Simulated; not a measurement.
# blue phosphorene on HfC(111): work function and capacitance, part 2 of 4

How does blue phosphorene on HfC(111) act as a gate dielectric or work-function layer?

Plane-wave DFT, PBEsol-D3(BJ), built-in PAW.

So far, work function, upper face (eV): step 2 (the bare metal) 4.71.

## 3. Film on the metal, relaxed, 9 atoms, units 1

System of this step: 1 unit of blue phosphorene on HfC(111). The cell holds 9 atoms: 4 Hf, 3 C and 2 P. Cell: a = 3.280 Å, b = 3.280 Å, c = 30.379 Å, α = 90.0°, β = 90.0°, γ = 120.0°. Regions: metal, 7 atoms (4 Hf and 3 C); film, 2 atoms (2 P). Vacuum lies along c.

The structure is relaxed first, because levels and dipoles at a surface follow the positions of the outer atoms.

Contents of input.yaml:

```yaml
crystal:
  lattice:
    - [3.28, 0.0, 0.0]
    - [-1.64, 2.8405633244, 0.0]
    - [0.0, 0.0, 30.3786277622]
  atoms:
    - { symbol: Hf, position: [0.66666667, 0.33333333, 0.2962609131] }
    - { symbol: C, position: [0.0, 0.0, 0.3403633428] }
    - { symbol: Hf, position: [0.33333333, 0.66666667, 0.3844657724] }
    - { symbol: C, position: [0.66666667, 0.33333333, 0.4285682021] }
    - { symbol: Hf, position: [0.0, 0.0, 0.4726706317] }
    - { symbol: C, position: [0.33333333, 0.66666667, 0.5167730614] }
    - { symbol: Hf, position: [0.66666667, 0.33333333, 0.560875491] }
    - { symbol: P, position: [3.3e-09, 0.9999999967, 0.6629209166] }
    - { symbol: P, position: [0.6666666633, 0.3333333367, 0.7037390869] }
kpoints:
  mp_grid: { grid: [12, 12, 1] }
hamiltonian:
  xc: pbesol
  dispersion: d3bj
scf:
  occupations: { method: fermi_dirac, width: 0.1 }
  convergence: { dr2_threshold: 1.0e-09 }
efield:
  axis: 3
  dipole_correction: true
  ramp_position: 0.97
  ramp_width: 0.06
relax:
  f_tol: 0.01
  max_steps: 90
  constraints: [{ sites: [0, 1, 2] }]
output:
  write_potential: true
  write_density: true
  volumetric_format: npy
```

The run is started by

```
$ dft run input.yaml --threads 4 --pin off --max-ram 6144MiB --backend cpu --events-out ev --progress --plain --runs-dir out
```

Numbers of over 12 decimals in the logs are rounded to 6 here.

Log:

```text
[...]
Crystal: 9 atoms, lattice volume = 283.039 Å³
Basis set: ecut = 420 eV, 5681 PW (Γ), exchange–correlation on 48×48×432 points (8 copies of the dense FFT grid, shifted against one another)
Bands: 76, of which v1, the nominal top of the filled ones, is band 63 counted from 1 (62 counted from 0)
Symmetry: 6 space group operations
[...]
k-points: 19 of 144 (time reversal used)
[...]
SCF iter   1: F=—  HF=-64618.857769 eV  |F-HF|=—  |Δ(HF+E_count)|=         —  Δρ=6.40e-3  dr2=2.57e0  ethr=1.77e-3  p=0.004 e·Å  D=2.70e-3 V/Å  ΔV_dip=-0.08 eV  dr2_dipole=1.08e-1  V_vac-E_F(+/−)=4.80/4.89 eV  ⟨swp⟩=7.7  Hψ=6415  notcnv=0  defer=5
[...]
SCF iter  12: F=-64618.739105 eV  HF=-64618.739105 eV  |F-HF|=6.11e-10  |Δ(HF+E_count)|=  8.59e-10  Δρ=2.36e-7  dr2=6.13e-10  ethr=1.00e-12  p=0.008 e·Å  D=5.03e-3 V/Å  ΔV_dip=-0.15 eV  dr2_dipole=2.34e-10  V_vac-E_F(+/−)=4.45/4.60 eV  ⟨swp⟩=17.0  Hψ=20088  notcnv=0
WARN: eigensolver did not converge (k=0): 1 band(s) unlocked after 114 sweeps at occupation × residual norm < 1.00e-8 eV (lowest unlocked band 16, counted from 0, weighed at 2.000 electrons; max residual 2.59e-8 eV among the unlocked bands, 4.59e-7 eV over every band, not weighted by occupation; other slots of this pass that fall short are told together in one closing line; warning suppressed for the rest of this close's residual-converged pass)
SCF 1 converged in 12 iterations: F = -64618.739105 eV  dr2 = 6.13e-10
  Residual-converged pass: ⟨swp⟩=6.9  Hψ=2153  notcnv=1  max |occ|·‖R‖ = 5.2e-8 eV (tolerance 1.0e-8 eV)  dr2=6.13e-10  dr2_onsite=1.42e-10  max |Δocc| = 7.9e-14
[...]
relax step   1: F+E_penalty+E_count = -64618.73910527 eV  Δ(F+E_penalty+E_count) = +0.000e0 eV  max|allowed force component| = 1.789e0 eV/Å  Δτ_max = 0.0000 Å  (12 SCF iters, accepted)
[...]
SCF iter  12: F=-64619.106465 eV  HF=-64619.106465 eV  |F-HF|=2.33e-10  |Δ(HF+E_count)|=   3.18e-9  Δρ=1.65e-7  dr2=1.01e-10  ethr=1.00e-12  p=0.009 e·Å  D=5.77e-3 V/Å  ΔV_dip=-0.18 eV  dr2_dipole=4.14e-11  V_vac-E_F(+/−)=4.41/4.59 eV  ⟨swp⟩=17.4  Hψ=17751  notcnv=0
SCF 2 converged in 12 iterations: F = -64619.106465 eV  dr2 = 1.01e-10
[...]
relax step   2: F+E_penalty+E_count = -64619.10646520 eV  Δ(F+E_penalty+E_count) = -3.674e-1 eV  max|allowed force component| = 6.691e-1 eV/Å  Δτ_max = 0.1959 Å  (12 SCF iters, accepted)
SCF iter   1: F=—  HF=-64619.406539 eV  |F-HF|=—  |Δ(HF+E_count)|=         —  Δρ=6.26e-3  dr2=2.16e-1  ethr=1.74e-3  p=0.009 e·Å  D=5.77e-3 V/Å  ΔV_dip=-0.18 eV  dr2_dipole=5.33e-3  V_vac-E_F(+/−)=4.40/4.58 eV  ⟨swp⟩=5.7  Hψ=4471  notcnv=0  defer=19
[...]
SCF iter  13: F=-64619.373139 eV  HF=-64619.373139 eV  |F-HF|=2.04e-10  |Δ(HF+E_count)|=  1.38e-10  Δρ=8.73e-8  dr2=7.58e-11  ethr=1.00e-12  p=0.009 e·Å  D=5.97e-3 V/Å  ΔV_dip=-0.18 eV  dr2_dipole=8.09e-13  V_vac-E_F(+/−)=4.39/4.57 eV  ⟨swp⟩=12.0  Hψ=11149  notcnv=0
SCF 3 converged in 13 iterations: F = -64619.373139 eV  dr2 = 7.58e-11
relax step   3: F+E_penalty+E_count = -64619.37313941 eV  Δ(F+E_penalty+E_count) = -2.667e-1 eV  max|allowed force component| = 8.635e-1 eV/Å  Δτ_max = 0.1956 Å  (13 SCF iters, accepted)
[... from here on, the SCF cycles and remarks between the steps are left out ...]
relax step   4: F+E_penalty+E_count = -64619.66698708 eV  Δ(F+E_penalty+E_count) = -2.938e-1 eV  max|allowed force component| = 1.034e0 eV/Å  Δτ_max = 0.1956 Å  (11 SCF iters, accepted)
relax step   5: F+E_penalty+E_count = -64619.96707648 eV  Δ(F+E_penalty+E_count) = -3.001e-1 eV  max|allowed force component| = 8.486e-1 eV/Å  Δτ_max = 0.1953 Å  (11 SCF iters, accepted)
relax step   6: F+E_penalty+E_count = -64620.23720975 eV  Δ(F+E_penalty+E_count) = -2.701e-1 eV  max|allowed force component| = 6.248e-1 eV/Å  Δτ_max = 0.1913 Å  (10 SCF iters, accepted)
relax step   7: F+E_penalty+E_count = -64620.40942653 eV  Δ(F+E_penalty+E_count) = -1.722e-1 eV  max|allowed force component| = 5.291e-1 eV/Å  Δτ_max = 0.1948 Å  (11 SCF iters, accepted)
relax step   8: F+E_penalty+E_count = -64620.51377925 eV  Δ(F+E_penalty+E_count) = -1.044e-1 eV  max|allowed force component| = 1.888e-1 eV/Å  Δτ_max = 0.2000 Å  (11 SCF iters, accepted)
relax step   9: F+E_penalty+E_count = -64620.53286998 eV  Δ(F+E_penalty+E_count) = -1.909e-2 eV  max|allowed force component| = 3.641e-2 eV/Å  Δτ_max = 0.0993 Å  (11 SCF iters, accepted)
relax step  10: F+E_penalty+E_count = -64620.53321169 eV  Δ(F+E_penalty+E_count) = -3.417e-4 eV  max|allowed force component| = 1.774e-2 eV/Å  Δτ_max = 0.0160 Å  (8 SCF iters, accepted)
SCF iter   1: F=—  HF=-64620.533243 eV  |F-HF|=—  |Δ(HF+E_count)|=         —  Δρ=7.29e-5  dr2=3.04e-5  ethr=2.73e-7  p=0.032 e·Å  D=2.07e-2 V/Å  ΔV_dip=-0.63 eV  dr2_dipole=1.05e-6  V_vac-E_F(+/−)=3.96/4.59 eV  ⟨swp⟩=2.8  Hψ=2783  notcnv=0  defer=35
[...]
SCF iter   6: F=-64620.533237 eV  HF=-64620.533237 eV  |F-HF|=7.86e-10  |Δ(HF+E_count)|=   3.35e-9  Δρ=3.21e-7  dr2=7.85e-10  ethr=1.00e-12  p=0.032 e·Å  D=2.08e-2 V/Å  ΔV_dip=-0.63 eV  dr2_dipole=7.22e-11  V_vac-E_F(+/−)=3.96/4.59 eV  ⟨swp⟩=9.2  Hψ=12843  notcnv=0
SCF 11 converged in 6 iterations: F = -64620.533237 eV  dr2 = 7.85e-10
relax step  11: F+E_penalty+E_count = -64620.53323702 eV  Δ(F+E_penalty+E_count) = -2.532e-5 eV  max|allowed force component| = 4.354e-3 eV/Å  Δτ_max = 0.0019 Å  (6 SCF iters, accepted)
NSCF: frozen V_eff on 19 k-points
[...]
SCF converged after 6 iterations
Free energy (F): -64620.533237 eV
[...]
Internal energy: -64620.405302 eV  (E = F + TS)
E sigma→0 (E₀):  -64620.469269 eV
Entropy (-TS):   -0.127935 eV (-14.215 meV/atom)
Fermi energy:    5.917616 eV
Dipole field:    D = 0.020754 V/Å  (p = 0.032462 e·Å, saw-weighted, corrected)
Work function:   Φ+ = 3.9629 eV   Φ− = 4.5934 eV
[...]
--- Forces (eV/Å), atoms counted from 1 ---
  atom   1  Hf    -0.00000000    -0.00000000     1.93100020
  atom   2  C      0.00000000     0.00000000    -1.59594125
  atom   3  Hf    -0.00000000    -0.00000000    -0.33592704
  atom   4  C     -0.00000000    -0.00000000     0.00085182
  atom   5  Hf     0.00000000     0.00000000    -0.00144908
  atom   6  C     -0.00000000    -0.00000000     0.00177459
  atom   7  Hf     0.00000000     0.00000000    -0.00197198
  atom   8  P     -0.00000000    -0.00000000     0.00435405
  atom   9  P      0.00000000    -0.00000000    -0.00269624
  max |Σ_I F_I| component: 4.91e-6 eV/Å
--- Band table (eV; the first three rows and the last of 19) ---
  k-point 0: bands = [... 59 lower, 4.8724, 4.8724, 5.4076, 6.5007, 6.6389, 6.6389, 7.0995, 7.3584, ... 9 higher]
  k-point 1: bands = [... 59 lower, 4.6039, 4.7824, 5.4020, 6.1882, 6.7257, 6.7450, 6.9512, 7.4655, ... 9 higher]
  k-point 2: bands = [... 59 lower, 4.1470, 4.5766, 5.1831, 5.6200, 6.1812, 6.9643, 6.9894, 7.1518, ... 9 higher]
  k-point 18: bands = [... 59 lower, 3.1559, 3.3682, 4.1591, 5.9208, 6.3673, 7.0921, 8.2626, 8.4581, ... 9 higher]
--- Relaxed structure (11 steps of the walk, 11 accepted, 0 SCFs on fresh bases) ---
  F+E_penalty+E_count = -64620.53323702 eV   max|allowed force component| = 4.354e-3 eV/Å
  atoms:
    - { symbol: Hf, position: [0.666667, 0.333333, 0.296261] }
    - { symbol: C, position: [8.857377894917797e-17, 5.756711986239542e-17, 0.340363] }
    - { symbol: Hf, position: [0.333333, 0.666667, 0.384466] }
    - { symbol: C, position: [0.666667, 0.333333, 0.427383] }
    - { symbol: Hf, position: [8.857377894917866e-17, 5.756711986239621e-17, 0.469281] }
    - { symbol: C, position: [0.333333, 0.666667, 0.514637] }
    - { symbol: Hf, position: [0.666667, 0.333333, 0.553845] }
    - { symbol: P, position: [1.1102230246251565e-16, 1.000000, 0.616434] }
    - { symbol: P, position: [0.666667, 0.333333, 0.655855] }
```

The job ended after 2.5 min (4 threads of Arm Neoverse V2, shared host; peak memory 0.97 GiB; 9.7 min of CPU time).

Step by step:

```csv
step,energy less that of the first step (eV),largest force component (eV/Å)
1,0.0000,1.7893
2,-0.3674,0.6691
3,-0.6340,0.8635
4,-0.9279,1.0338
5,-1.2280,0.8486
6,-1.4981,0.6248
7,-1.6703,0.5291
8,-1.7747,0.1888
9,-1.7938,0.0364
10,-1.7941,0.0177
11,-1.7941,0.0044
```

Forces are held to the 6 operations that the run works with; a distortion that breaks them can't arise in this run.

The atoms that moved most (Å):

```csv
atom,dx,dy,dz,length
P9,0.000,0.000,-1.455,1.455
P8,0.000,0.000,-1.412,1.412
Hf7,0.000,0.000,-0.214,0.214
Hf5,0.000,0.000,-0.103,0.103
C6,0.000,0.000,-0.065,0.065
C4,0.000,0.000,-0.036,0.036
```

This step gave:

```
energy at zero smearing        : -64620.4693 eV
work function, upper face      : 3.963 eV
work function, lower face      : 4.593 eV
dipole along the normal        : 0.03246 e·Å
step between the vacuum levels : -0.6305 eV
```

Running mean over 2.68 and then 4.44 Å of the planar mean; the ramp of the sawtooth is left out. The electron's electrostatic potential energy less the Fermi level by z:

```csv
z (Å),electron's electrostatic potential energy less the Fermi level (eV)
4,4.54
5,4.20
6,2.74
7,0.190
8,-2.82
9,-5.70
10,-7.86
11,-8.82
12,-9.00
13,-9.09
14,-9.28
15,-9.34
16,-9.50
17,-9.79
18,-9.72
19,-8.37
20,-5.75
21,-2.61
22,0.627
23,2.92
24,3.85
25,3.96
26,3.96
27,3.97
```

The relaxation took 11 steps and lowered the energy by 1.8 eV; the largest force on the free atoms ends at 0.0044 eV/Å.

The work function is now 3.96 eV, -0.75 eV from the bare metal.

## 4. Single point, 9 atoms, units 1, field 0.1 V/Å

A sawtooth potential applies the field, turning back in the middle of the vacuum. With the dipole correction the typed value is the field outside the slab. The induced dipole is small, so the SCF threshold is tight.

Contents of input.yaml:

```yaml
crystal:
  lattice:
    - [3.28, 0.0, 0.0]
    - [-1.64, 2.8405633244, 0.0]
    - [0.0, 0.0, 30.3786277622]
  atoms:
    - { symbol: Hf, position: [0.6666666667, 0.3333333333, 0.2962609131] }
    - { symbol: C, position: [0.0, 0.0, 0.3403633428] }
    - { symbol: Hf, position: [0.3333333333, 0.6666666667, 0.3844657724] }
    - { symbol: C, position: [0.6666666667, 0.3333333333, 0.4273831628] }
    - { symbol: Hf, position: [0.0, 0.0, 0.4692813585] }
    - { symbol: C, position: [0.3333333333, 0.6666666667, 0.5146372614] }
    - { symbol: Hf, position: [0.6666666667, 0.3333333333, 0.5538448405] }
    - { symbol: P, position: [0.0, 1.0, 0.6164341692] }
    - { symbol: P, position: [0.6666666667, 0.3333333333, 0.6558546636] }
kpoints:
  mp_grid: { grid: [12, 12, 1] }
hamiltonian:
  xc: pbesol
  dispersion: d3bj
scf:
  occupations: { method: fermi_dirac, width: 0.1 }
  convergence: { dr2_threshold: 1.0e-10 }
efield:
  axis: 3
  dipole_correction: true
  ramp_position: 0.97
  ramp_width: 0.06
  amplitude: 0.1
output:
  write_potential: true
  write_density: true
  volumetric_format: npy
```

Log:

```text
[...]
Crystal: 9 atoms, lattice volume = 283.039 Å³
Basis set: ecut = 420 eV, 5681 PW (Γ)
Bands: 76, of which v1, the nominal top of the filled ones, is band 63 counted from 1 (62 counted from 0)
Symmetry: 6 space group operations
[...]
k-points: 19 of 144 (time reversal used)
[...]
SCF iter   1: F=—  HF=-64631.101710 eV  |F-HF|=—  |Δ(HF+E_count)|=         —  Δρ=7.96e-2  dr2=1.11e2  ethr=3.10e-3  p=0.071 e·Å  D=4.57e-2 V/Å  ΔV_dip=-1.39 eV  dr2_dipole=2.24e-1  V_vac-E_F(+/−)=8.01/6.61 eV  ⟨swp⟩=7.9  Hψ=6660  notcnv=0  defer=10
[...]
SCF iter  16: F=-64620.540234 eV  HF=-64620.540234 eV  |F-HF|=1.02e-10  |Δ(HF+E_count)|=  1.09e-10  Δρ=1.09e-7  dr2=2.88e-11  ethr=1.00e-12  p=0.107 e·Å  D=6.83e-2 V/Å  ΔV_dip=-2.08 eV  dr2_dipole=3.11e-12  V_vac-E_F(+/−)=4.72/4.01 eV  ⟨swp⟩=19.0  Hψ=6893  notcnv=0
SCF 1 converged in 16 iterations: F = -64620.540234 eV  dr2 = 2.88e-11
[...]
SCF converged after 16 iterations
Free energy (F): -64620.540234 eV
[...]
Internal energy: -64620.412514 eV  (E = F + TS)
E sigma→0 (E₀):  -64620.476374 eV
Entropy (-TS):   -0.127720 eV (-14.191 meV/atom)
Fermi energy:    5.852650 eV
Dipole field:    D = 0.068317 V/Å  (p = 0.106859 e·Å, saw-weighted, corrected)
Work function:   not extracted (applied field tilts the vacuum); planar V_es + V_field profile in the machine report
[...]
--- Band table (eV; the first three rows and the last of 19) ---
  k-point 0: bands = [... 59 lower, 4.8077, 4.8077, 5.3272, 6.4345, 6.5744, 6.5744, 7.0349, 7.2941, ... 9 higher]
  k-point 1: bands = [... 59 lower, 4.5413, 4.7176, 5.3229, 6.1234, 6.6596, 6.6807, 6.8873, 7.4011, ... 9 higher]
  k-point 2: bands = [... 59 lower, 4.0841, 4.5117, 5.1127, 5.5510, 6.1184, 6.9004, 6.9239, 7.0885, ... 9 higher]
  k-point 18: bands = [... 59 lower, 3.0909, 3.3029, 4.0974, 5.8557, 6.3018, 7.0320, 8.1995, 8.3967, ... 9 higher]
```

The job ended after 23 s (4 threads; peak memory 1 GiB; 91 s of CPU time).

The column dr2 measures how far the density is from self-consistency, as an energy; F and HF (Harris–Foulkes) agree once it is small.

Numbers from this step:

```yaml
energy_at_zero_smearing: -64620.4764 eV
dipole_along_the_normal: 0.1069 e·Å
```

The dipole is 0.107 e·Å.

## 5. Single point, 9 atoms, units 1, field -0.1 V/Å

Changes to input.yaml since step 4:

```diff
@@ -28,3 +28,3 @@
   ramp_width: 0.06
-  amplitude: 0.1
+  amplitude: -0.1
 output:
```

Log:

```text
[...]
Crystal: 9 atoms, lattice volume = 283.039 Å³
Basis set: ecut = 420 eV, 5681 PW (Γ)
Bands: 76, of which v1, the nominal top of the filled ones, is band 63 counted from 1 (62 counted from 0)
Symmetry: 6 space group operations
[...]
k-points: 19 of 144 (time reversal used)
[...]
SCF iter   1: F=—  HF=-64631.128406 eV  |F-HF|=—  |Δ(HF+E_count)|=         —  Δρ=7.97e-2  dr2=1.11e2  ethr=3.10e-3  p=-0.071 e·Å  D=-4.57e-2 V/Å  ΔV_dip=1.39 eV  dr2_dipole=2.36e-1  V_vac-E_F(+/−)=6.55/7.82 eV  ⟨swp⟩=7.9  Hψ=6653  notcnv=0  defer=8
[...]
SCF iter  16: F=-64620.533736 eV  HF=-64620.533736 eV  |F-HF|=2.04e-10  |Δ(HF+E_count)|=  3.49e-10  Δρ=1.13e-7  dr2=5.15e-11  ethr=1.00e-12  p=-0.042 e·Å  D=-2.68e-2 V/Å  ΔV_dip=0.81 eV  dr2_dipole=5.51e-12  V_vac-E_F(+/−)=3.28/5.12 eV  ⟨swp⟩=18.2  Hψ=6987  notcnv=0
SCF 1 converged in 16 iterations: F = -64620.533736 eV  dr2 = 5.15e-11
[...]
SCF converged after 16 iterations
Free energy (F): -64620.533736 eV
[...]
Internal energy: -64620.405580 eV  (E = F + TS)
E sigma→0 (E₀):  -64620.469658 eV
Entropy (-TS):   -0.128156 eV (-14.240 meV/atom)
Fermi energy:    5.981383 eV
Dipole field:    D = -0.026755 V/Å  (p = -0.041849 e·Å, saw-weighted, corrected)
Work function:   not extracted (applied field tilts the vacuum); planar V_es + V_field profile in the machine report
[...]
--- Band table (eV; the first three rows and the last of 19) ---
  k-point 0: bands = [... 59 lower, 4.9359, 4.9359, 5.4868, 6.5657, 6.7023, 6.7023, 7.1630, 7.4215, ... 9 higher]
  k-point 1: bands = [... 59 lower, 4.6653, 4.8460, 5.4798, 6.2518, 6.7904, 6.8083, 7.0139, 7.5286, ... 9 higher]
  k-point 2: bands = [... 59 lower, 4.2088, 4.6404, 5.2522, 5.6879, 6.2428, 7.0270, 7.0533, 7.2140, ... 9 higher]
  k-point 18: bands = [... 59 lower, 3.2196, 3.4322, 4.2196, 5.9847, 6.4316, 7.1511, 8.3245, 8.5183, ... 9 higher]
```

It took 23 s on 4 threads; peak memory 1 GiB; 89 s of CPU time.

This step gave:

- energy at zero smearing: -64620.4697 eV
- dipole along the normal: -0.04185 e·Å

The dipole is -0.0418 e·Å.

(Continued in part 3 of 4.)

[Logs are printed without paths, hosts, clocks, repeated set-up lines and the standing remarks that a program may print on its own settings, such as how far it seeks lower states.]

[Hosts, paths, dates, database ids (printed as entryN), source tags and the programs' standing remarks are cut or masked in the printed files.]

[Maps of the electrostatic potential energy from the program leave out the sawtooth potential of an applied field or a dipole correction, so their vacuum need not be flat; planar profiles and work functions include it.]
